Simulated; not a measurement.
Computed results, one entry a study.

**SrAgB in the AlB2 type: Migdal–Eliashberg transition temperature**

It takes space group P-6m2 (No. 187, hexagonal). Conventional cell: a = 4.019 Å, b = 4.019 Å, c = 4.510 Å, α = 90.00°, β = 90.00°, γ = 120.00°. Nearest to Sr lie 6 Ag at 3.24 Å and 6 B at 3.24 Å. Nearest to B lie 3 Ag at 2.32 Å and 6 Sr at 3.24 Å. Nearest to Ag lie 3 B at 2.32 Å and 6 Sr at 3.24 Å. Farther neighbours are not listed.

```
Sr B Ag
1.0
     4.01899    0.00000    0.00000
    -2.00949    3.48055    0.00000
     0.00000    0.00000    4.51016
Sr B Ag
1 1 1
Direct
  0.00000 0.00000 0.00000
  0.33333 0.66667 0.50000
  0.66667 0.33333 0.50000
```

| Property | Result |
| --- | --- |
| method | DFT PBE, scalar-relativistic, plane waves, PAW; PAW set soft_1 |
| program | unnamed code |
| settings of one run | cutoff 420 eV, 9×9×6 k-mesh, Methfessel-Paxton occupations, smearing width 0.2 eV, 12×12×12 scattering mesh, 3×3×2 q-mesh, PAW set soft 1 |
| cost | 9 runs, 17 min in all on 4 threads of Intel Xeon Platinum 8488C (Sapphire Rapids), shared host (the runs of this entry) |
| notes | The structure was built from a prototype and need not be the compound’s stable phase. The program’s warnings: phonon interpolation lacks quadrupole term. The resistivity is not converged: the component that moves most changes by 18 % between the two finest meshes at 300 K. The structure is a hand-built model. By the run’s own test λ is not converged in the fine mesh: it moves by 22 % between the two finest. The run’s transport test calls it not converged in the mesh; ρ(300 K) moves by 18 % in the component that moves most. The compound is a prototype filled by a generator; whether it can be made, and whether it orders so, was not tested. μ* is a typed number, phonons are harmonic, and spin fluctuations are left out; at μ* = 0.13 McMillan’s formula turns 1 % in λ into about 1.7 % in Tc. |
| meshes | q 3×3×2, k 9×9×6, scattering 12×12×12 |
| coupling constant λ | 1.05 |
| log mean phonon energy ħω_log | 15.2 meV |
| Allen–Dynes Tc at μ* = 0.1 | 14.2 K |
| Allen–Dynes Tc at μ* = 0.13 | 12.2 K |
| anisotropic Eliashberg Tc at μ* = 0.1 | 14.3 K |
| anisotropic Eliashberg Tc at μ* = 0.13 | 12 K |

In the last run (PBE, q 3×3×2, k 9×9×6, scattering 12×12×12), with λ = 1.0 and ħω_log = 15.2 meV, Tc at μ* = 0.13 is 11 K by McMillan's formula, 12 K by Allen and Dynes's and 12 K by the anisotropic Eliashberg equations. Raising μ* from 0.10 to 0.16 lowers the Allen–Dynes value from 14 to 10 K.

[Logs are printed without paths, hosts, clocks, repeated set-up lines and the standing remarks that a program may print on its own settings, such as how far it seeks lower states.]

[Hosts, paths, dates, database ids (printed as entryN), source tags and the programs' standing remarks are cut or masked in the printed files.]
